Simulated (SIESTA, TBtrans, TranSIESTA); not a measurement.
# Green-function transport: In chain with one bond drawn out by 0.3 Å, first of a series, part 5 of 5

Aim: the trend of the conductance over a series that starts from In chain with one bond drawn out by 0.3 Å. The current runs along the third cell vector; the first and last atoms are layers of the leads.

SIESTA 5.4.2, TranSIESTA 5.4.2 and TBtrans 5.4.2; PBE, numerical atomic orbitals (DZP), PseudoDojo norm-conserving files converted to PSML; Green functions with half-infinite leads (the session's first sound run).

So far, conductance (G₀): step 4 (T(E) at 0 V, case stretch 0.3 Å) 2.86; step 8 (another cell, case stretch 0.7 Å) 2.30; step 11 (another cell, case stretch 1.2 Å) 1.35; step 14 (another cell, case stretch 1.8 Å) 0.518.

## Step 16: Transmission and current under bias, case stretch 1.8 Å, bias 0.5 V

This step: PBE, numerical atomic orbitals (DZP), PseudoDojo norm-conserving files converted to PSML; open system by non-equilibrium Green functions (TBtrans 5.4.2).

TBT.fdf

```
TS.Voltage 0.5 eV
%block TBT.k
  1 0 0 0.0
  0 1 0 0.0
  0 0 1 0.0
%endblock TBT.k
%block TBT.Contour.line
  from -2.0125 eV to 2.0125 eV
  delta 0.025 eV
  method mid-rule
%endblock TBT.Contour.line
TBT.T.Bulk true
TBT.DOS.Gf true
TBT.T.Eig 3
TBT.Elecs.Eta 0.0001 eV
TBT.DOS.A true
TBT.Current.Orb true
%include DEV.fdf
```

Run with:

```sh
> OMP_NUM_THREADS=1 mpirun -n 4 tbtrans TBT.fdf > s3.tbt0.5.out
```

The log of the run:

```text
[set-up: chosen lines alone; mixer, timer, moment and ruler lines and repeats of a warning are left out throughout]
                           *  WELCOME TO TBtrans  *
reinit: Reading from file TBT.fdf
reinit: System Label: DEV
tbt: Number of transport k-points = 1
tbt: Electronic temperature (reference)             =  300.0000 K
tbt: Voltage                                        =    0.5000 Volts
tbt:           >> Electrodes <<
tbt: >> Left
tbt:   Chemical shift                               =    0.250000 eV
tbt:   Electronic temperature                       =  300.000000 K
[...]
tbt:   Chemical shift                               =   -0.250000 eV
tbt:   Electronic temperature                       =  300.000000 K
tbt:   Electrode self-energy imaginary Eta          =  0.1000E-03 eV
ts:              >> TBtrans contour <<
 Left principal cell is perfect!
 Right principal cell is perfect!
Region (4): [A]-device
  [ 4 -- 7 ]
  [ 1 -- 3 ]
  [ 4 -- 5 ]
  [ 8 -- 10 ]
  [ 6 -- 7 ]
Region (3): [TRI] device region
tbt: [memory] sum of electrode and sparse: 703.781 kB
tbt: Estimated file size of DEV.TBT.nc: 2.536 MB
[...]
Currents (ensure entire Fermi function window):
Left -> Right, V [V] / I [A]: 0.500000     V / 0.641499E-05 A
Left -> Right, V [V] / P [W]: 0.500000     V / -.146569E-05 W
```

The job ended after 1.4 s (4 MPI ranks of Arm Neoverse V1, shared host; peak memory 0.21 GiB).

The current is 12.8 μA for both spins, so I/V is 0.331 G0. TBtrans prints one spin, half of that. By hand: Landauer's sum over the window from -0.25 to 0.25 eV: T at five even points is 0.284, 0.291, 0.298, 0.410, 0.414, Simpson's rule gives a mean of 0.341, and I ≈ 77.48 µS × 0.341 × 0.5 V = 13.2 μA, with sharp Fermi edges.

## Step 17: Transmission at zero bias, case stretch 2.5 Å

Changed here: stretch 2.5 Å. The self-consistent run for this step, of the same form as before, is left out; it ended after 30 cycles with 0.0044 electron out of balance.

Edit TBT.fdf of step 16 so:

```diff
@@ -1,2 +1,2 @@
-TS.Voltage 0.5 eV
+TS.Voltage 0 eV
 %block TBT.k
```

Run with:

```sh
> OMP_NUM_THREADS=1 mpirun -n 4 tbtrans TBT.fdf > s4.tbt0.out
```

The log of the run:

```text
[set-up: chosen lines alone; mixer, timer, moment and ruler lines and repeats of a warning are left out throughout]
                           *  WELCOME TO TBtrans  *
reinit: Reading from file TBT.fdf
reinit: System Label: DEV
tbt: Number of transport k-points = 1
tbt: Electronic temperature (reference)             =  300.0000 K
tbt: No applied bias
tbt:           >> Electrodes <<
tbt: >> Left
tbt:   Chemical shift                               =    0.000000 eV
tbt:   Electronic temperature                       =  300.000000 K
[...]
tbt:   Chemical shift                               =    0.000000 eV
tbt:   Electronic temperature                       =  300.000000 K
tbt:   Electrode self-energy imaginary Eta          =  0.1000E-03 eV
ts:              >> TBtrans contour <<
 Left principal cell is perfect!
 Right principal cell is perfect!
Region (4): [A]-device
  [ 4 -- 7 ]
  [ 1 -- 3 ]
  [ 4 -- 5 ]
  [ 8 -- 10 ]
  [ 6 -- 7 ]
Region (3): [TRI] device region
tbt: [memory] sum of electrode and sparse: 694.844 kB
tbt: Estimated file size of DEV.TBT.nc: 2.427 MB
[...]
Currents (ensure entire Fermi function window):
Left -> Right, V [V] / I [A]:  0.00000     V /  0.00000     A
Left -> Right, V [V] / P [W]:  0.00000     V /  0.00000     W
```

The job ended after 1.4 s (4 MPI ranks; peak memory 0.21 GiB).

The conductance is 0.130 G0, 0.045 times that of the case stretch 0.3 Å. The largest eigenchannels at the Fermi level pass 0.091, 0.020 and 0.020. The thermopower is negative, since T(E) rises through the Fermi level.

## Step 18: Self-consistent junction under bias, case stretch 2.5 Å, bias 0.5 V

This step: PBE, numerical atomic orbitals (DZP), PseudoDojo norm-conserving files converted to PSML; open system by non-equilibrium Green functions (TranSIESTA 5.4.2).

At this level the bias starts from its own zero-bias density: 0.5 V.

DEV.fdf

```
SystemLabel DEV
NumberOfAtoms 10
NumberOfSpecies 1
%block ChemicalSpeciesLabel
  1 49 In
%endblock ChemicalSpeciesLabel
LatticeConstant 1.0 Ang
%block LatticeVectors
  9.000000 0.000000 0.000000
  0.000000 9.000000 0.000000
  0.000000 0.000000 32.000000
%endblock LatticeVectors
AtomicCoordinatesFormat Ang
%block AtomicCoordinatesAndAtomicSpecies
  4.500000 4.500000 1.475000 1
  4.500000 4.500000 4.425000 1
  4.500000 4.500000 7.375000 1
  4.500000 4.500000 10.325000 1
  4.500000 4.500000 13.275000 1
  4.500000 4.500000 18.725000 1
  4.500000 4.500000 21.675000 1
  4.500000 4.500000 24.625000 1
  4.500000 4.500000 27.575000 1
  4.500000 4.500000 30.525000 1
%endblock AtomicCoordinatesAndAtomicSpecies
XC.Functional GGA
XC.Authors PBE
PAO.BasisSize DZP
PAO.EnergyShift 0.01 Ry
PAO.SplitNorm 0.15
Mesh.Cutoff 250 Ry
ElectronicTemperature 300 K
Spin non-polarized
MaxSCFIterations 120
SCF.MustConverge true
SCF.DM.Tolerance 0.002
SCF.H.Tolerance 0.03 eV
TS.SCF.DM.Tolerance 0.0001
TS.SCF.H.Tolerance 3.675e-04 Ry
SCF.Mixer.Method Pulay
SCF.Mixer.Weight 0.1
SCF.Mixer.History 4
WriteMullikenPop 1
%block kgrid.MonkhorstPack
  1 0 0 0.0
  0 1 0 0.0
  0 0 5 0.0
%endblock kgrid.MonkhorstPack
%block TS.Elecs
  Left
  Right
%endblock TS.Elecs
%block TS.Elec.Left
  HS ELEC.TSHS
  DM-init bulk
  chemical-potential Left
  semi-inf-direction -A3
  electrode-position 1
  bulk true
  Eta 0.0001 eV
  Out-of-core true
  tbt.Out-of-core false
%endblock TS.Elec.Left
%block TS.Elec.Right
  HS ELEC.TSHS
  DM-init bulk
  chemical-potential Right
  semi-inf-direction +A3
  electrode-position end -1
  bulk true
  Eta 0.0001 eV
  Out-of-core true
  tbt.Out-of-core false
%endblock TS.Elec.Right
%block TS.ChemPots
  Left
  Right
%endblock TS.ChemPots
%block TS.ChemPot.Left
  mu V/2
  contour.eq
    begin
      C-Left
      T-Left
    end
%endblock TS.ChemPot.Left
%block TS.Contour.C-Left
  part circle
  from -40.0 eV + V/2 to -10 kT + V/2
  points 25
  method g-legendre
%endblock TS.Contour.C-Left
%block TS.Contour.T-Left
  part tail
  from prev to inf
  points 10
  method g-fermi
%endblock TS.Contour.T-Left
%block TS.ChemPot.Right
  mu -V/2
  contour.eq
    begin
      C-Right
      T-Right
    end
%endblock TS.ChemPot.Right
%block TS.Contour.C-Right
  part circle
  from -40.0 eV - V/2 to -10 kT - V/2
  points 25
  method g-legendre
%endblock TS.Contour.C-Right
%block TS.Contour.T-Right
  part tail
  from prev to inf
  points 10
  method g-fermi
%endblock TS.Contour.T-Right
TS.Elecs.Neglect.Principal true
TS.Contours.Eq.Pole 2.5 eV
%block TS.Contours.nEq
  neq
%endblock TS.Contours.nEq
%block TS.Contour.nEq.neq
  part line
  from -|V|/2 - 5 kT to |V|/2 + 5 kT
  delta 0.02 eV
  method mid-rule
%endblock TS.Contour.nEq.neq
SaveElectrostaticPotential true
DM.UseSaveDM true
SolutionMethod transiesta
TS.Voltage 0.5 eV
TS.SCF.dQ.Converge false
TS.Contours.nEq.Eta 0.005 eV
```

Run with:

```sh
> OMP_NUM_THREADS=1 mpirun -n 4 siesta DEV.fdf > s4.scf0.5.out
```

The log of the run:

```text
[...]
initatomlists: Number of atoms, orbitals, and projectors:     10   180   180
siesta: k-grid: Number of k-points = 3
ts: Voltage                                         =    0.5000 Volts
Attempting to read DM, EDM from TSDE file... Succeeded...
InitMesh: MESH = 90 x 90 x 320 = 2592000
[...]
iscf     Eharris(eV)        E_KS(eV)     FreeEng(eV)     dDmax    Ef(eV) dHmax(eV)
[...]
ts-scf:   13   -22480.572661   -22480.572790   -22480.572790  0.000148 -3.297528  0.009727
ts-q:    51.151    38.160     0.847    38.160     0.846  0.343E-02
[...]
ts-q:    51.152    38.160     0.847    38.160     0.846  0.487E-02
ts-scf:   16   -22480.567843   -22480.568682   -22480.568682  0.000029 -3.297528  0.002210
[...]
SCF Convergence by DM+H criterion
max |DM_out - DM_in|         :     0.0000289251
max |H_out - H_in|      (eV) :     0.0022099670
     Q(TS) - Q(dev)          :     0.0048702735
SCF cycle converged after 16 iterations
Total charge                  [Q]  :    130.00487
Excess charge                [dQ]  :  4.87027E-03
siesta:         Total =  -18057.998655
siesta:         Fermi =      -3.297528
dhscf: Vacuum level (max, mean) =    0.232930   -0.140186 eV
Job completed
```

It took 18 s on 4 MPI ranks; peak memory 1.1 GiB.

The open region is not held to a fixed charge; it ends 0.0049 electron over neutrality, which is small.

## Step 19: Transmission and current under bias, case stretch 2.5 Å, bias 0.5 V

This step: PBE, numerical atomic orbitals (DZP), PseudoDojo norm-conserving files converted to PSML; open system by non-equilibrium Green functions (TBtrans 5.4.2).

Edit TBT.fdf of step 17 so:

```diff
@@ -1,2 +1,2 @@
-TS.Voltage 0 eV
+TS.Voltage 0.5 eV
 %block TBT.k
```

Run with:

```sh
> OMP_NUM_THREADS=1 mpirun -n 4 tbtrans TBT.fdf > s4.tbt0.5.out
```

The log of the run:

```text
[set-up: chosen lines alone; mixer, timer, moment and ruler lines and repeats of a warning are left out throughout]
                           *  WELCOME TO TBtrans  *
reinit: Reading from file TBT.fdf
reinit: System Label: DEV
tbt: Number of transport k-points = 1
tbt: Electronic temperature (reference)             =  300.0000 K
tbt: Voltage                                        =    0.5000 Volts
tbt:           >> Electrodes <<
tbt: >> Left
tbt:   Chemical shift                               =    0.250000 eV
tbt:   Electronic temperature                       =  300.000000 K
[...]
tbt:   Chemical shift                               =   -0.250000 eV
tbt:   Electronic temperature                       =  300.000000 K
tbt:   Electrode self-energy imaginary Eta          =  0.1000E-03 eV
ts:              >> TBtrans contour <<
 Left principal cell is perfect!
 Right principal cell is perfect!
Region (4): [A]-device
  [ 4 -- 7 ]
  [ 1 -- 3 ]
  [ 4 -- 5 ]
  [ 8 -- 10 ]
  [ 6 -- 7 ]
Region (3): [TRI] device region
tbt: [memory] sum of electrode and sparse: 694.844 kB
tbt: Estimated file size of DEV.TBT.nc: 2.427 MB
[...]
Currents (ensure entire Fermi function window):
Left -> Right, V [V] / I [A]: 0.500000     V / 0.197894E-05 A
Left -> Right, V [V] / P [W]: 0.500000     V / -.438322E-06 W
```

It took 1.4 s on 4 MPI ranks; peak memory 0.21 GiB.

The current is 3.96 μA for both spins, so I/V is 0.102 G0. TBtrans prints one spin, half of that. By hand: Landauer's sum over the window from -0.25 to 0.25 eV: T at five even points is 0.0815, 0.0863, 0.0912, 0.128, 0.139, Simpson's rule gives a mean of 0.105, and I ≈ 77.48 µS × 0.105 × 0.5 V = 4.07 μA, with sharp Fermi edges.

## Step 20: T(E) at 0 V, box 9 × 9 × 32.7 Å, case stretch 3.2 Å

Changed here: stretch 3.2 Å. The self-consistent run for this step, of the same form as before, is left out; it ended after 30 cycles with 0.0041 electron out of balance.

Edit TBT.fdf of step 19 so:

```diff
@@ -1,2 +1,2 @@
-TS.Voltage 0.5 eV
+TS.Voltage 0 eV
 %block TBT.k
```

Run with:

```sh
> OMP_NUM_THREADS=1 mpirun -n 4 tbtrans TBT.fdf > s5.tbt0.out
```

The log of the run:

```text
[set-up: chosen lines alone; mixer, timer, moment and ruler lines and repeats of a warning are left out throughout]
                           *  WELCOME TO TBtrans  *
reinit: Reading from file TBT.fdf
reinit: System Label: DEV
tbt: Number of transport k-points = 1
tbt: Electronic temperature (reference)             =  300.0000 K
tbt: No applied bias
tbt:           >> Electrodes <<
tbt: >> Left
tbt:   Chemical shift                               =    0.000000 eV
tbt:   Electronic temperature                       =  300.000000 K
[...]
tbt:   Chemical shift                               =    0.000000 eV
tbt:   Electronic temperature                       =  300.000000 K
tbt:   Electrode self-energy imaginary Eta          =  0.1000E-03 eV
ts:              >> TBtrans contour <<
 Left principal cell is perfect!
 Right principal cell is perfect!
Region (4): [A]-device
  [ 4 -- 7 ]
  [ 1 -- 3 ]
  [ 4 -- 5 ]
  [ 8 -- 10 ]
  [ 6 -- 7 ]
Region (4): [TRI] device region
tbt: [memory] sum of electrode and sparse: 664.781 kB
tbt: Estimated file size of DEV.TBT.nc: 2.061 MB
[...]
Currents (ensure entire Fermi function window):
Left -> Right, V [V] / I [A]:  0.00000     V /  0.00000     A
Left -> Right, V [V] / P [W]:  0.00000     V /  0.00000     W
```

Run time: 1.4 s. Hardware: 4 MPI ranks; peak memory 0.22 GiB.

The conductance is 0.0256 G0, 0.0090 times that of the case stretch 0.3 Å. The largest eigenchannels at the Fermi level pass 0.021, 0.0025 and 0.0025. The thermopower is negative, since T(E) rises through the Fermi level.

## Step 21: Comparing the runs

The series side by side:

```csv
case,conductance (G₀),thermopower (μV/K)
stretch 0.3 Å,2.859,-0.9749
stretch 0.7 Å,2.301,-0.9472
stretch 1.2 Å,1.345,-0.8575
stretch 1.8 Å,0.5181,-1.516
stretch 2.5 Å,0.1298,-3.079
stretch 3.2 Å,0.02565,-4.803
```

The runs together. Transmission against energy, zero at the Fermi level:

```
energy (eV)  stretch 0.3 Å  stretch 0.7 Å  stretch 1.2 Å  stretch 1.8 Å  stretch 2.5 Å  stretch 3.2 Å
     -2.000          0.696          0.292         0.0991         0.0267        0.00509         7.9e-4
     -1.800              0              0              0              0              0              0
     -1.600              0              0              0              0              0              0
     -1.400              0              0              0              0              0              0
     -1.200          0.982          0.831          0.460          0.152         0.0328        0.00580
     -1.000          0.980          0.854          0.544          0.216         0.0523        0.00979
     -0.800          0.978          0.854          0.563          0.238         0.0613         0.0120
     -0.600          0.977          0.854          0.574          0.254         0.0686         0.0140
     -0.400          0.976          0.854          0.583          0.267         0.0758         0.0160
     -0.200          0.975          0.856          0.593          0.281         0.0832         0.0183
      0.000           2.87           2.31           1.36          0.523          0.131         0.0257
      0.200           2.84           2.23           1.27          0.501          0.134         0.0283
      0.400           2.82           2.16           1.21          0.492          0.140         0.0313
      0.600           2.81           2.12           1.19          0.496          0.149         0.0350
      0.800           2.81           2.11           1.18          0.508          0.159         0.0392
      1.000           2.80           2.10           1.19          0.525          0.171         0.0440
      1.200           2.80           2.11           1.21          0.545          0.185         0.0495
      1.400           2.81           2.11           1.22          0.567          0.200         0.0556
      1.600           2.81           2.12           1.24          0.589          0.215         0.0625
      1.800           2.80           2.12           1.26          0.611          0.231         0.0701
      2.000           2.80           2.11           1.27          0.630          0.248         0.0784
```

## Step 22: The open system under bias, box 9 × 9 × 32.7 Å, case stretch 3.2 Å, bias 0.5 V

This step: PBE, numerical atomic orbitals (DZP), PseudoDojo norm-conserving files converted to PSML; open system by non-equilibrium Green functions (TranSIESTA 5.4.2).

At this level the bias starts from its own zero-bias density: 0.5 V.

Edit DEV.fdf of step 18 so:

```diff
@@ -10,3 +10,3 @@
   0.000000 9.000000 0.000000
-  0.000000 0.000000 32.000000
+  0.000000 0.000000 32.700000
 %endblock LatticeVectors
@@ -19,7 +19,7 @@
   4.500000 4.500000 13.275000 1
-  4.500000 4.500000 18.725000 1
-  4.500000 4.500000 21.675000 1
-  4.500000 4.500000 24.625000 1
-  4.500000 4.500000 27.575000 1
-  4.500000 4.500000 30.525000 1
+  4.500000 4.500000 19.425000 1
+  4.500000 4.500000 22.375000 1
+  4.500000 4.500000 25.325000 1
+  4.500000 4.500000 28.275000 1
+  4.500000 4.500000 31.225000 1
 %endblock AtomicCoordinatesAndAtomicSpecies
```

Run with:

```sh
> OMP_NUM_THREADS=1 mpirun -n 4 siesta DEV.fdf > s5.scf0.5.out
```

The log of the run:

```text
[...]
initatomlists: Number of atoms, orbitals, and projectors:     10   180   180
siesta: k-grid: Number of k-points = 3
ts: Voltage                                         =    0.5000 Volts
Attempting to read DM, EDM from TSDE file... Succeeded...
InitMesh: MESH = 90 x 90 x 320 = 2592000
[...]
iscf     Eharris(eV)        E_KS(eV)     FreeEng(eV)     dDmax    Ef(eV) dHmax(eV)
[...]
ts-scf:   18   -22480.527522   -22480.521776   -22480.521776  0.000353 -3.293368  0.003576
ts-q:    51.162    38.160     0.842    38.160     0.841  0.472E-02
[...]
ts-q:    51.162    38.160     0.842    38.160     0.841  0.452E-02
ts-scf:   21   -22480.520615   -22480.520959   -22480.520959  0.000061 -3.293368  0.001486
[...]
SCF Convergence by DM+H criterion
max |DM_out - DM_in|         :     0.0000606291
max |H_out - H_in|      (eV) :     0.0014862661
     Q(TS) - Q(dev)          :     0.0045188929
SCF cycle converged after 21 iterations
Total charge                  [Q]  :    130.00452
Excess charge                [dQ]  :  4.51889E-03
siesta:         Total =  -18057.950932
siesta:         Fermi =      -3.293368
dhscf: Vacuum level (max, mean) =    0.232152   -0.154058 eV
Job completed
```

It took 22 s on 4 MPI ranks; peak memory 1.1 GiB.

The open region is not held to a fixed charge; it ends 0.0045 electron over neutrality, which is small.

## Step 23: Transmission and current under bias, box 9 × 9 × 32.7 Å, case stretch 3.2 Å, bias 0.5 V

This step: PBE, numerical atomic orbitals (DZP), PseudoDojo norm-conserving files converted to PSML; open system by non-equilibrium Green functions (TBtrans 5.4.2).

Edit TBT.fdf of step 20 so:

```diff
@@ -1,2 +1,2 @@
-TS.Voltage 0 eV
+TS.Voltage 0.5 eV
 %block TBT.k
```

Run with:

```sh
> OMP_NUM_THREADS=1 mpirun -n 4 tbtrans TBT.fdf > s5.tbt0.5.out
```

The log of the run:

```text
[set-up: chosen lines alone; mixer, timer, moment and ruler lines and repeats of a warning are left out throughout]
                           *  WELCOME TO TBtrans  *
reinit: Reading from file TBT.fdf
reinit: System Label: DEV
tbt: Number of transport k-points = 1
tbt: Electronic temperature (reference)             =  300.0000 K
tbt: Voltage                                        =    0.5000 Volts
tbt:           >> Electrodes <<
tbt: >> Left
tbt:   Chemical shift                               =    0.250000 eV
tbt:   Electronic temperature                       =  300.000000 K
[...]
tbt:   Chemical shift                               =   -0.250000 eV
tbt:   Electronic temperature                       =  300.000000 K
tbt:   Electrode self-energy imaginary Eta          =  0.1000E-03 eV
ts:              >> TBtrans contour <<
 Left principal cell is perfect!
 Right principal cell is perfect!
Region (4): [A]-device
  [ 4 -- 7 ]
  [ 1 -- 3 ]
  [ 4 -- 5 ]
  [ 8 -- 10 ]
  [ 6 -- 7 ]
Region (4): [TRI] device region
tbt: [memory] sum of electrode and sparse: 664.781 kB
tbt: Estimated file size of DEV.TBT.nc: 2.061 MB
[...]
Currents (ensure entire Fermi function window):
Left -> Right, V [V] / I [A]: 0.500000     V / 0.431938E-06 A
Left -> Right, V [V] / P [W]: 0.500000     V / -.970400E-07 W
```

Run time: 1.4 s. Hardware: 4 MPI ranks; peak memory 0.22 GiB.

The current is 0.864 μA for both spins, so I/V is 0.0223 G0. TBtrans prints one spin, half of that. By hand: Landauer's sum over the window from -0.25 to 0.25 eV: T at five even points is 0.0177, 0.0192, 0.0208, 0.0265, 0.0293, Simpson's rule gives a mean of 0.0226, and I ≈ 77.48 µS × 0.0226 × 0.5 V = 0.877 μA, with sharp Fermi edges.

## Step 24: Trend over the series

This step: conductance over a series of junctions (SIESTA post-processed).

The members are gathered to read the trend.

The conductance by stretch:

```
stretch (Å)  conductance (G0 = 2e²/h, a cell)
       0.30                              2.86
       0.70                              2.30
       1.20                              1.35
       1.80                             0.518
       2.50                             0.130
       3.20                            0.0256
```

Thermopower against stretch:

```csv
stretch (Å),thermopower (μV/K)
0.30,-0.975
0.70,-0.947
1.20,-0.857
1.80,-1.52
2.50,-3.08
3.20,-4.80
```

## Step 25: Outcome

```yaml
conductance_stretch_0p3_a: 2.86 G₀
conductance_stretch_3p2_a: 0.0256 G₀
```

The conductance goes from 2.86 to 0.0256 G0 as the stretch goes from 0.3 to 3.2 Å, falling at every step. In the case stretch 0.3 Å the junction passes 95 % of what the lead's channels allow, close to ballistic. Under bias the potential overshoots the leads' levels inside the junction. The geometry stands as built, unrelaxed. The leads are evenly spaced chains of single atoms, an idealisation: real ones can dimerise or buckle, and some carry moments. Of the session's 36 records, 14 are not shown: repeated electrode runs and relaxations, cycles of the same form as earlier ones, some side tests of settings, or summaries that rest on unsound runs.

[Logs are printed without paths, hosts, clocks, repeated set-up lines and the standing remarks that a program may print on its own settings, such as how far it seeks lower states.]

[Hosts, paths, dates, database ids (printed as entryN), source tags and the programs' standing remarks are cut or masked in the printed files.]

[The hand estimate by Mott's formula is printed only where it lies within 25 % of the full integral.]
